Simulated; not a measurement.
# Ge3H (hydrogen-terminated (111) film, 6 layers): band edges against the vacuum level

Aim: where the band edges of Ge3H (hydrogen-terminated (111) film, 6 layers) lie below the vacuum, level by level.

Main program and level: unnamed code; density functionals and G0W0, plane waves, PAW, Coulomb interaction cut off across the vacuum.

Most raw output is cut from this account.

**1. Set-up**

The cell holds 8 atoms: 6 Ge and 2 H. Cell: a = 4.001 Å, b = 4.001 Å, c = 43.900 Å, α = 90.0°, β = 90.0°, γ = 120.0°. It derives from Ge. Vacuum lies along c.

The structure was relaxed with PBEsol (ions only). The runs that relaxed it are not among those shown. The Coulomb interaction is cut off across the vacuum.

**2. PBEsol, 6×6×1 mesh**

The cheap functional maps the bands first; the places of the edges decide which points the dearer methods must see.

This step: DFT, PBEsol, plane waves, PAW; PAW set soft_1.

Input file input.yaml:

```yaml
crystal:
  lattice:
    - [4.000810168, 0.0, 0.0]
    - [-2.000405084, 3.4648032412, 0.0]
    - [0.0, 0.0, 43.9]
  atoms:
    - { symbol: Ge, position: [0.3333333333, 0.6666666667, 0.4172375735] }
    - { symbol: Ge, position: [0.0, 0.0, 0.4350418714] }
    - { symbol: Ge, position: [0.0, 0.0, 0.4906877704] }
    - { symbol: Ge, position: [0.6666666667, 0.3333333333, 0.5093122296] }
    - { symbol: Ge, position: [0.6666666667, 0.3333333333, 0.5649581286] }
    - { symbol: Ge, position: [0.3333333333, 0.6666666667, 0.5827624265] }
    - { symbol: H, position: [0.3333333333, 0.6666666667, 0.3818705692] }
    - { symbol: H, position: [0.3333333333, 0.6666666667, 0.6181294308] }
  periodic: [true, true, false]
kpoints:
  mp_grid: { grid: [6, 6, 1] }
  band_path:
    path:
      - [0, 0, 0]
      - [0.5, 0, 0]
      - [0.3333333333333, 0.3333333333333, 0]
      - [0, 0, 0]
    npoints: 10
hamiltonian:
  xc: pbesol
  pseudopotentials: { kind: paw, paw: { folder: soft_1 }, xc_functional: pbe }
scf:
  occupations: { method: fermi_dirac, width: 0.02 }
  n_extra_bands: 6
output:
  eigenvalues: true
  forces: true
  stress: true
  write_density: true
  write_potential: true
  elf: true
  volumetric_format: npy
```

Started as:

```bash
dft run input.yaml --threads 3 --pin off --max-ram 92160MiB --backend cuda --events-out ev --progress --plain --runs-dir out --devices 1 --max-vram 13GiB
```

Elapsed: 14 s, on 1 × NVIDIA H100 80GB HBM3 (shared by 6 runs) with 3 threads of AMD EPYC 7R13 (Zen 3), shared host; peak memory 1.1 GiB.

Numbers from this step:

| Quantity | Value |
| --- | --- |
| filled bands | 43 |
| gap | 0.4783 eV |
| valence top at | Γ |
| conduction bottom at | Γ |
| least direct gap | 0.4783 eV |
| cell height | 43.90 Å |
| thickness between outer atoms | 10.37 Å |
| ionisation potential (top face) | 4.400 eV |
| electron affinity (top face) | 3.922 eV |

The gap is direct, at Γ.

The planar mean of the electrostatic potential energy by height above the sheet's middle:

height above the sheet's middle (Å), planar mean of the electrostatic potential energy (eV) and a bar from the least value:
```
     -8.0        0.0 ##############################
     -7.5        0.0 ##############################
     -7.0        0.0 ##############################
     -6.5       -0.1 ##############################
     -6.0       -0.2 #############################
     -5.5       -1.2 ###########################
     -5.0       -2.1 #########################
     -4.5       -3.5 #####################
     -4.0       -7.8 ###########
     -3.5      -11.5 ##
     -3.0      -11.5 ##
     -2.5       -7.9 ##########
     -2.0       -3.8 #####################
     -1.5       -2.4 ########################
     -1.0       -6.1 ###############
     -0.5       -9.5 ######
      0.0      -12.1 
      0.5       -9.5 ######
      1.0       -6.1 ###############
      1.5       -2.4 ########################
      2.0       -3.8 #####################
      2.5       -7.9 ##########
      3.0      -11.5 ##
      3.5      -11.5 ##
      4.0       -7.8 ###########
      4.5       -3.5 #####################
      5.0       -2.1 #########################
      5.5       -1.2 ###########################
      6.0       -0.2 #############################
      6.5       -0.1 ##############################
      7.0        0.0 ##############################
      7.5        0.0 ##############################
      8.0        0.0 ##############################
```

**3. HSE06, 6×6×1 mesh**

HSE06 mixes in a quarter of exact exchange at short range. Exchange couples all pairs of k points, which makes a full band path dear, so levels are read on the mesh and at chosen points.

This step: DFT, HSE06, plane waves, PAW; PAW set soft_1.

input.yaml: that of step 2 with these lines changed.

```diff
@@ -18,13 +18,9 @@
   band_path:
-    path:
-      - [0, 0, 0]
-      - [0.5, 0, 0]
-      - [0.3333333333333, 0.3333333333333, 0]
-      - [0, 0, 0]
-    npoints: 10
+    path: [[0.0, 0.0, 0.0], [0.5, 0.0, 0.0], [0.3333333333, 0.3333333333, 0.0]]
+    npoints: 1
 hamiltonian:
-  xc: pbesol
-  pseudopotentials: { kind: paw, paw: { folder: soft_1 }, xc_functional: pbe }
+  xc: hse06
+  pseudopotentials: { kind: paw, paw: { folder: soft_1 } }
 scf:
-  occupations: { method: fermi_dirac, width: 0.02 }
+  occupations: { method: fixed }
   n_extra_bands: 6
@@ -32,7 +28 @@
   eigenvalues: true
-  forces: true
-  stress: true
-  write_density: true
-  write_potential: true
-  elf: true
-  volumetric_format: npy
```

Run time: 53 s. Hardware: 1 × NVIDIA H100 80GB HBM3 (shared by 6 runs) with 3 threads; peak memory 1.9 GiB.

Numbers from this step:

```yaml
gap: 1.192 eV
valence_top_at: Γ
conduction_bottom_at: Γ
least_direct_gap: 1.192 eV
cell_height: 43.90 Å
thickness_between_outer_atoms: 10.37 Å
ionisation_potential_top_face: 4.757 eV
electron_affinity_top_face: 3.565 eV
exact_exchange_fraction: 0.25
```

The gap stands +0.71 eV against PBEsol.

**4. G0W0@PBEsol, 405 bands, 6×6×1 mesh**

Now the one-shot GW correction: screening in the RPA, then the self-energy of the levels asked for. This step takes PAW set soft_1 files.

This step: G0W0 on PBEsol, plane waves, PAW; PAW set soft_1.

input.yaml: that of step 3 with these lines changed.

```diff
@@ -17,12 +17,12 @@
   mp_grid: { grid: [6, 6, 1] }
-  band_path:
-    path: [[0.0, 0.0, 0.0], [0.5, 0.0, 0.0], [0.3333333333, 0.3333333333, 0.0]]
-    npoints: 1
 hamiltonian:
-  xc: hse06
-  pseudopotentials: { kind: paw, paw: { folder: soft_1 } }
+  xc: pbesol
+  pseudopotentials: { kind: paw, paw: { folder: soft_1 }, xc_functional: pbe }
 scf:
   occupations: { method: fixed }
-  n_extra_bands: 6
-output:
-  eigenvalues: true
+gw:
+  n_empty_bands: 362
+  ecut_chi: 41
+  qp_bands: [v2, c2]
+  qp_kpoints: band_edges
+  screening: { model: contour_deformation }
```

Wall time 41 s (1 × NVIDIA H100 80GB HBM3 (shared by 6 runs) with 3 threads); peak memory 2 GiB.

This step gave:

| Quantity | Value |
| --- | --- |
| bands summed | 405 |
| plane waves in the screening matrix | 357 |
| G0W0 gap on the mesh | 1.069 eV |
| k of the valence top | 0, 0, 0 |
| k of the conduction bottom | 0, 0, 0 |
| starting gap on the mesh | 0.4783 eV |
| least direct G0W0 gap on the computed points | 1.069 eV |

The gap on the mesh goes from 0.48 eV to 1.07 eV, a correction of +0.59 eV. Between the two edge states, bare exchange in place of the xc potential would open the gap by 4.76 eV, and correlation takes back 4.17 eV.

**5. G0W0@PBEsol, 940 bands, 6×6×1 mesh**

Another rung: the empty bands reach about as high as the screening cutoff, so the two stay in balance.

input.yaml: that of step 4 with these lines changed.

```diff
@@ -22,5 +22,6 @@
   occupations: { method: fixed }
+  convergence: { dr2_threshold: 1.0e-10 }
 gw:
-  n_empty_bands: 362
-  ecut_chi: 41
+  n_empty_bands: 897
+  ecut_chi: 75.0
   qp_bands: [v2, c2]
```

Elapsed: 69 s, on 1 × NVIDIA H100 80GB HBM3 (shared by 6 runs) with 3 threads; peak memory 3.6 GiB.

Numbers from this step:

| Property | Result |
| --- | --- |
| bands summed | 940 |
| plane waves in the screening matrix | 871 |
| G0W0 gap on the mesh | 1.154 eV |
| k of the valence top | 0, 0, 0 |
| k of the conduction bottom | 0, 0, 0 |
| starting gap on the mesh | 0.4783 eV |
| least direct G0W0 gap on the computed points | 1.154 eV |

Against the run with 6×6×1 mesh, 362 empty bands, screening to 41 eV, PAW set soft_1 files, the gap moves by +0.08 eV.

**6. Edges on one scale**

Energies in eV below the vacuum level of the top face. Times are wall times on 1 × NVIDIA H100 80GB HBM3 (shared by 6 runs) with 3 threads of AMD EPYC 7R13 (Zen 3), shared host, good to a factor of about two.

| level | mesh | ionisation potential | electron affinity | difference | time |
| --- | --- | --- | --- | --- | --- |
| PBEsol | 6×6×1 | 4.40 | 3.92 | 0.48 | 14 s |
| HSE06 | 6×6×1 | 4.76 | 3.56 | 1.19 | 53 s |
| G0W0@PBEsol, 405 bands | 6×6×1 | 4.33 | 3.26 | 1.07 | 41 s |
| G0W0@PBEsol, 940 bands | 6×6×1 | 4.66 | 3.51 | 1.15 | 69 s |

**7. Results**

```
PBEsol                                           : IP 4.40 eV, EA 3.92 eV
HSE06                                            : IP 4.76 eV, EA 3.56 eV
G0W0@PBEsol, 940 bands (short of the band limit) : IP 4.66 eV, EA 3.51 eV
estimated G0W0 limit                             : IP 4.91 eV, EA 3.70 eV
known limits                                     : not at the basis limit; coarse mesh for a sheet; no spin-orbit coupling
```

From 405 to 940 bands the ionisation potential grows by +0.33 eV while the gap changes by +0.08 eV. A line in one over the bands estimates limits of 4.91 eV and 3.70 eV. Against PBEsol, G0W0 at that limit moves the valence edge by −0.51 eV and the conduction edge by +0.22 eV. Absolute G0W0 levels, the valence edge above all, usually converge more slowly with bands than the gap, and all values hold for this one mesh. In a film the band edges may be surface states, so its gap need not approach the bulk's. At these cutoffs the gaps of films stand short of the band limit, often by tenths of an eV, while the trend with thickness is less touched. The mesh in the plane is coarse for a sheet; gap and any exciton binding can still move on denser ones. The many-body steps are scalar-relativistic: spin-orbit coupling is not in them.

[Paths, hosts, dates, memory and timing lines, banners, echoed tables and standing remarks are left out of the program output.]

[Logs are printed without paths, hosts, clocks, repeated set-up lines and the standing remarks that a program may print on its own settings, such as how far it seeks lower states.]

[Runs of the session that timed out or met a known fault of the program may be left out.]

[Cells called generated may have been cut or substituted from an entry of the Crystallography Open Database or the Materials Project.]

[Hosts, paths, dates, database ids (printed as entryN), source tags and the programs' standing remarks are cut or masked in the printed files.]
